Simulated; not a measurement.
# From PBE to G0W0: PtSe2/PtSe2 (aligned bilayer), part 2 of 2

Aim: the quasiparticle gap of PtSe2/PtSe2 (aligned bilayer), starting from PBE.

PBE, then G0W0 on it, plane waves, PAW. Known limits of the many-body steps: not at the basis limit; coarse mesh for a sheet; no spin polarisation; d states lean on the start; no spin-orbit coupling.

So far. Step 3 (The PBE band structure): The gap is indirect, with the least direct gap 0.18 eV higher.

**4. One-shot GW**

G0W0 replaces the xc potential by the self-energy, built once from these orbitals. Only a window of levels is corrected, while the sums run over the empty bands that the input names. This step takes PAW set soft_1 files.

This step: G0W0 on PBE, plane waves, PAW; PAW set soft_1.

Input file input.yaml:

```yaml
crystal:
  lattice:
    - [3.74, 0.0, 0.0]
    - [-1.87, 3.2389350102, 0.0]
    - [0.0, 0.0, 40.9]
  atoms:
    - { symbol: Pt, position: [0.0, 0.0, 0.4240343687] }
    - { symbol: Se, position: [0.3333333333, 0.6666666667, 0.4558646416] }
    - { symbol: Se, position: [0.6666666667, 0.3333333333, 0.3920899919] }
    - { symbol: Pt, position: [0.0, 0.0, 0.5759656313] }
    - { symbol: Se, position: [0.6666666667, 0.3333333333, 0.6079100081] }
    - { symbol: Se, position: [0.3333333333, 0.6666666667, 0.5441353584] }
  periodic: [true, true, false]
kpoints:
  mp_grid: { grid: [6, 6, 1] }
hamiltonian:
  xc: pbe
  pseudopotentials: { kind: paw, paw: { folder: soft_1 } }
scf:
  occupations: { method: fixed }
  convergence: { dr2_threshold: 1.0e-10 }
gw:
  n_empty_bands: 284
  ecut_chi: 52.0
  qp_bands: [v2, c2]
  qp_kpoints: band_edges
  screening: { model: contour_deformation }
```

Started as:

```bash
$ dft run input.yaml --threads 32 --pin off --max-ram 82944MiB --backend cuda --events-out ev --progress --plain --runs-dir out --devices 1 --max-vram 78GiB
```

Numbers of over 12 decimals in the logs are rounded to 6 here.

What it wrote:

```text
GPUs: using 1 of 1 available (devices: 1).
[...]
Crystal: 6 atoms, lattice volume = 495.447 Å³
Basis set: ecut = 420 eV, 9737 PW (Γ)
Bands: 60, of which v1, the nominal top of the filled ones, is band 50 counted from 1 (49 counted from 0)
Symmetry: 12 space group operations
[...]
k-points: 7 of 36 (time reversal used)
[...]
SCF iter   1: F=—  HF=-46929.710848 eV  |F-HF|=—  |Δ(HF+E_count)|=         —  Δρ=4.04e-2  dr2=8.95e0  ethr=3.10e-3  ⟨swp⟩=6.6  Hψ=1615  notcnv=0  defer=48
[...]
SCF iter   6: F=—  HF=-46928.098459 eV  |F-HF|=—  |Δ(HF+E_count)|=   2.77e-3  Δρ=2.77e-4  dr2=3.31e-4  ethr=2.86e-5  ⟨swp⟩=3.0  Hψ=622  notcnv=0  defer=55
[...]
SCF iter  11: F=—  HF=-46928.098619 eV  |F-HF|=—  |Δ(HF+E_count)|=   1.88e-8  Δρ=8.40e-7  dr2=7.91e-9  ethr=2.91e-10  ⟨swp⟩=2.7  Hψ=533  notcnv=0  defer=54
[...]
SCF iter  13: F=-46928.098619 eV  HF=-46928.098619 eV  |F-HF|=1.46e-10  |Δ(HF+E_count)|=  2.18e-10  Δρ=1.25e-7  dr2=8.05e-11  ethr=1.00e-12  ⟨swp⟩=20.3  Hψ=2698  notcnv=0
SCF 1 converged in 13 iterations: F = -46928.098619 eV  dr2 = 8.05e-11
[...]
NSCF: frozen V_eff on 7 k-points
the band table was solved once the SCF had ended and its energy, with any forces and stress, was formed, with the checks that follow a solve (2075 applications of the Hamiltonian). They found nothing against the state; the energy, forces and stress were not computed again (output.eigenvalues in the input reference)
[...]
G₀W₀ screening: q 1/7
[... further progress lines ...]
SCF converged after 13 iterations
Free energy (F): -46928.098619 eV
[...]
Internal energy: -46928.098619 eV  (E = F + TS)
E sigma→0 (E₀):  -46928.098619 eV
Fermi energy:    -5.349502 eV
[...]
--- Band table (eV; the first three rows and the last of 7) ---
  k-point 0: bands = [... 46 lower, -5.7828, -5.7699, -5.7184, -5.7184, -2.8178, -2.8178, -2.7155, -2.7155, ... 2 higher]
  k-point 1: bands = [... 46 lower, -5.8938, -5.8518, -5.7920, -5.3495, -4.1609, -3.9454, -3.1318, -3.0262, ... 2 higher]
  k-point 2: bands = [... 46 lower, -6.6108, -6.5636, -6.4827, -6.0258, -4.1537, -3.6322, -3.1849, -3.0603, ... 3 higher]
  k-point 6: bands = [... 46 lower, -6.8868, -6.7048, -6.6705, -6.4828, -4.0899, -4.0847, -3.7603, -3.7021, ... 4 higher]
  ° read free of the cell's end (the report's vacuum.weakly_bound_levels)
--- G₀W₀: contour deformation, 7 samples at zero and on the imaginary axis and 1 off it, 36 q-points, 284 empty bands' worth ---
  eigenvalues of the whole cell's RPA ε∞ on this k-mesh (on a slab, of 1 + 4πα/V) = 1.2431, 5.8912, 5.8912; static W/v taken at q = 0 is 0.338995
  gw.qp_kpoints: band_edges: 6 of 7 stored k-points solved, in 1 pass; an edge of the gap read off the rows below is read off those points alone
    valence top: of the k-points left out ik 3 came nearest to being solved in a further pass, in band 50 (counted from 1, as in the quasiparticle table): it holds the edge there only if its correction is more favourable than any solved in that band by at least 1.474 eV; those differ by 0.039 eV
    conduction bottom: of the k-points left out ik 3 came nearest to being solved in a further pass, in band 51 (counted from 1, as in the quasiparticle table): it holds the edge there only if its correction is more favourable than any solved in that band by at least 0.607 eV; those differ by 0.092 eV
    ik  band        ε_KS         Σx   Σc(E_QP)       V_xc       Z   E_QP_lin       E_QP  E_QP is
     0    49     -5.7184   -17.6712     1.6119   -16.0846  0.7175    -5.6932    -5.6931  root
     0    50     -5.7184   -17.6712     1.6119   -16.0846  0.7175    -5.6932    -5.6931  root
     0    51     -2.8178   -16.9817    -2.7624   -20.4796  0.6858    -2.0439    -2.0823  root
     0    52     -2.8178   -16.9817    -2.7624   -20.4796  0.6858    -2.0439    -2.0823  root
     1    49     -5.7920   -19.5003     2.0429   -17.4812  0.7168    -5.7682    -5.7682  root
     1    50     -5.3495   -18.4643     1.7271   -16.7696  0.7165    -5.3171    -5.3170  root
     1    51     -4.1609   -16.0829    -2.2352   -18.9660  0.7267    -3.4952    -3.5131  root
     1    52     -3.9454   -16.2768    -2.3680   -19.3281  0.7206    -3.2378    -3.2621  root
     2    49     -6.4827   -20.6753     2.7630   -17.8533  0.6882    -6.5420    -6.5416  root
     2    50     -6.0258   -20.0550     2.3195   -17.7314  0.7056    -6.0299    -6.0299  root
     2    51     -4.1537   -16.4677    -2.3397   -19.4689  0.7217    -3.4733    -3.4922  root
     2    52     -3.6322   -16.4615    -2.5467   -19.6943  0.7054    -2.9113    -2.9460  root
     4    49     -5.9333   -19.7910     2.3424   -17.4088  0.7054    -5.9731    -5.9730  root
     4    50     -5.4994   -19.4373     1.9605   -17.5118  0.7162    -5.4644    -5.4643  root
     4    51     -4.0952   -15.5804    -2.4647   -18.6921  0.7233    -3.4298    -3.4482  root
     4    52     -3.9891   -15.7672    -2.5332   -18.9815  0.7193    -3.2855    -3.3079  root
     5    49     -6.4588   -22.6143     3.1033   -19.4815  0.6941    -6.4884    -6.4883  root
     5    50     -6.1908   -22.0714     2.7914   -19.2883  0.7048    -6.1824    -6.1824  root
     5    51     -4.0620   -15.7115    -2.4724   -18.8280  0.7201    -3.3992    -3.4180  root
     5    52     -3.7599   -15.8921    -2.6228   -19.1924  0.7105    -3.0541    -3.0824  root
     6    49     -6.6705   -25.1184     3.7409   -21.3694  0.6879    -6.6785    -6.6785  root
     6    50     -6.4828   -24.9008     3.5002   -21.4315  0.6966    -6.4519    -6.4519  root
     6    51     -4.0899   -16.2565    -2.6230   -19.5769  0.7171    -3.3695    -3.3925  root
     6    52     -4.0847   -15.3559    -2.6382   -18.6402  0.7188    -3.4195    -3.4386  root
```

The job ended after 9.5 s (1 × NVIDIA GB200 (shared by 2 runs) with 32 threads of Arm Neoverse V2, shared host; peak memory 1.8 GiB).

Numbers from this step:

- bands summed: 334
- plane waves in the screening matrix: 409
- q-points in the mesh: 36
- G0W0 gap on the mesh: 1.804 eV
- k of the valence top: 0, 0.1667, 0
- k of the conduction bottom: 0, 0.1667, 0
- starting gap on the mesh: 1.189 eV
- Z at the valence top: 0.7165
- Z at the conduction bottom: 0.7267
- least direct G0W0 gap on the computed points: 1.804 eV

The gap on the mesh goes from 1.19 eV to 1.80 eV, a correction of +0.62 eV. Between the two edge states, bare exchange in place of the xc potential would open the gap by 4.58 eV, and correlation takes back 3.96 eV. The start differs from the 0.82 eV found before because this mesh misses an edge.

Limits: finite bands, cutoff and mesh; coarse mesh for a sheet; no spin polarisation; d states lean on the start; no spin-orbit coupling. v1 is the top filled band, c1 the lowest empty one. The levels before and after the correction (eV, zero at the valence-band top of each column):

```csv
,conduction bottom,valence top
Kohn-Sham,1.19,0.00
G0W0,1.80,0.00
```

```csv
,level,occupation,energy (eV)
Kohn-Sham,(0 0.167 0) v2,2,-0.442
Kohn-Sham,(0 0.167 0) v1,2,0.000
Kohn-Sham,(0 0.167 0) c1,0,1.189
Kohn-Sham,(0 0.167 0) c2,0,1.404
G0W0,(0 0.167 0) v2,2,-0.451
G0W0,(0 0.167 0) v1,2,0.000
G0W0,(0 0.167 0) c1,0,1.804
G0W0,(0 0.167 0) c2,0,2.055
```

The parts of the quasiparticle energy at the two band edges (eV; QP = start + Σx + Σc − Vxc):

```
 run               edge  start      Σx     Σc     Vxc     Z     QP
G0W0        valence top  -5.35  -18.46   1.73  -16.77  0.72  -5.32
G0W0  conduction bottom  -4.16  -16.08  -2.24  -18.97  0.73  -3.51
```

**5. What spin-orbit coupling does to the gap**

Spin-orbit coupling can split or shift the edges; a non-collinear run measures by how much.

This step: DFT, PBE with spin-orbit coupling, plane waves, PAW; PAW set soft_1.

Edit input.yaml of step 4 so:

```diff
@@ -15,13 +15,23 @@
   mp_grid: { grid: [6, 6, 1] }
+  band_path:
+    path:
+      - [0.0, 0.0, 0.0]
+      - [0.5, 0.0, 0.0]
+      - [0.3333333333, 0.3333333333, 0.0]
+      - [0.1, 0.1, 0.0]
+      - [0.25, 0.0, 0.0]
+      - [0.2, 0.0, 0.0]
+    npoints: 1
 hamiltonian:
   xc: pbe
-  pseudopotentials: { kind: paw, paw: { folder: soft_1 } }
+  pseudopotentials: { kind: paw_fr, paw: { folder: soft_1 } }
 scf:
-  occupations: { method: fixed }
-  convergence: { dr2_threshold: 1.0e-10 }
-gw:
-  n_empty_bands: 284
-  ecut_chi: 52.0
-  qp_bands: [v2, c2]
-  qp_kpoints: band_edges
-  screening: { model: contour_deformation }
+  occupations: { method: fermi_dirac, width: 0.02 }
+  n_extra_bands: 12
+magnetization:
+  noncollinear: true
+  spin_orbit: true
+output:
+  eigenvalues: true
+  forces: true
+  stress: true
```

What it wrote:

```text
[...]
GPUs: using 1 of 1 available (devices: 1).
[...]
non-collinear run that drives no moment, with spin-orbit: no starting moment large enough to seed its density (crystal.atoms[].spin), no starting occupations that ask for one, no magnetisation constraint and no magnetic field, so the semilocal B_xc is pinned to zero
[...]
Crystal: 6 atoms, lattice volume = 495.447 Å³
Basis set: ecut = 420 eV, 9737 PW (Γ), exchange–correlation on 50×50×576 points (8 copies of the dense FFT grid, shifted against one another)
Bands: 112, of which v1, the nominal top of the filled ones, is band 100 counted from 1 (99 counted from 0)
Symmetry: 12 space group operations + 12 with time reversal
[...]
k-points: 7 of 36 (time reversal used)
Projection manifold: j_resolved (fully-relativistic pseudo-atomic orbitals)
[...]
SCF iter   1: F=—  HF=-46999.938314 eV  |F-HF|=—  |Δ(HF+E_count)|=         —  Δρ=4.21e-2  dr2=1.03e1  dr2_m=0.00e0 (ungated)  ethr=3.10e-3  |M|=0.00e0 ∫|m|=0.00e0 μB  |m|>n=0.0e0 m-floor=0.0e0 τ_xc=0.0e0  β_m=0.30  ⟨swp⟩=15.0  Hψ=5236  notcnv=0
[...]
spin=Noncollinear: Resta preconditioning applied to the charge; magnetization (m_x, m_y, m_z) channels mix plain (no charge-response kernel on spin).
SCF iter   2: F=—  HF=-46998.158104 eV  |F-HF|=—  |Δ(HF+E_count)|=    1.78e0  Δρ=1.49e-2  dr2=5.10e-1  dr2_m=0.00e0 (ungated)  ethr=3.10e-3  |M|=0.00e0 ∫|m|=0.00e0 μB  |m|>n=0.0e0 m-floor=0.0e0 τ_xc=0.0e0  β_m=0.31  ⟨swp⟩=3.4  Hψ=1867  notcnv=0  defer=28
[...]
SCF iter   6: F=—  HF=-46998.074563 eV  |F-HF|=—  |Δ(HF+E_count)|=   1.06e-4  Δρ=2.73e-4  dr2=9.21e-4  dr2_m=0.00e0 (ungated)  ethr=1.55e-5  |M|=0.00e0 ∫|m|=0.00e0 μB  |m|>n=0.0e0 m-floor=0.0e0 τ_xc=0.0e0  β_m=0.62  ⟨swp⟩=2.6  Hψ=1111  notcnv=0  defer=28
[...]
SCF 1 converged in 11 iterations: F = -46998.073589 eV  dr2 = 4.88e-8
[...]
SCF converged after 11 iterations
[...]
--- Band table (eV; the first three rows and the last of 7) ---
[...]
```

Run time: 3.3 s. Hardware: 1 × NVIDIA GB200 (shared by 2 runs) with 32 threads; peak memory 1.5 GiB; 14 s of CPU time.

Numbers from this step:

```
gap                             : 0.7704 eV
valence top at                  : k = (0.100, 0.100, 0.000)
conduction bottom at            : k = (0.250, 0.000, 0.000)
least direct gap                : 0.9690 eV
cell height                     : 40.9 Å
thickness between outer atoms   : 8.827 Å
ionisation potential (top face) : 5.245 eV
electron affinity (top face)    : 4.475 eV
```

The gap stands −0.05 eV against PBE.

With spin-orbit coupling the PBE gap goes from 0.824 eV to 0.770 eV, a change of −0.053 eV, read at the same corners and edge points and on the mesh. Added to the G0W0 gap, 1.804 eV, it gives 1.751 eV.

**6. Results**

* PBE gap: 0.82 eV, indirect
* G0W0 gap on the mesh: 1.80 eV, from k = (0.000, 0.167, 0.000) to k = (0.000, 0.167, 0.000)
* with the spin-orbit change: 1.75 eV
* GW settings: 6×6×1 mesh, 284 empty bands, screening to 52 eV, PAW set soft_1 files
* known limits: not at the basis limit; coarse mesh for a sheet; no spin polarisation; d states lean on the start

What this shows: The starting gap on the GW mesh lies 0.36 eV above that of the first step, which used other files or more points, so the gap over the zone is lower by roughly that much. G0W0 changes the gap by +0.62 eV, from 1.19 eV to 1.80 eV on the mesh: the valence edge shifts by +0.03 eV and the conduction edge by +0.65 eV on the run's own scale; in a sheet such absolute shifts are far from their band limit. Z is 0.72 and 0.73 at the edges, as usual for well-defined quasiparticles. The GW step took 9.5 s, about 3.9 times the 2.5 s of the PBE step. Bands and cutoff are finite, so the gap is not at the basis limit. The miss can reach some tenths of an eV and take either sign; the mesh is an error of its own. The mesh in the plane is coarse for a sheet; gap and any exciton binding can still move on denser ones. The runs have no spin polarisation. For a closed low-spin shell that is the natural state; where a d or f shell is open it is a constraint, and the gap is then not the crystal's own. With d states at the gap, one-shot GW leans hard on its start.

[Paths, hosts, dates, memory and timing lines, banners, echoed tables and standing remarks are left out of the program output.]

[Logs are printed without paths, hosts, clocks, repeated set-up lines and the standing remarks that a program may print on its own settings, such as how far it seeks lower states.]

[Runs of the session that timed out or met a known fault of the program may be left out.]

[Cells called generated may have been cut or substituted from an entry of the Crystallography Open Database or the Materials Project.]

[Hosts, paths, dates, database ids (printed as entryN), source tags and the programs' standing remarks are cut or masked in the printed files.]
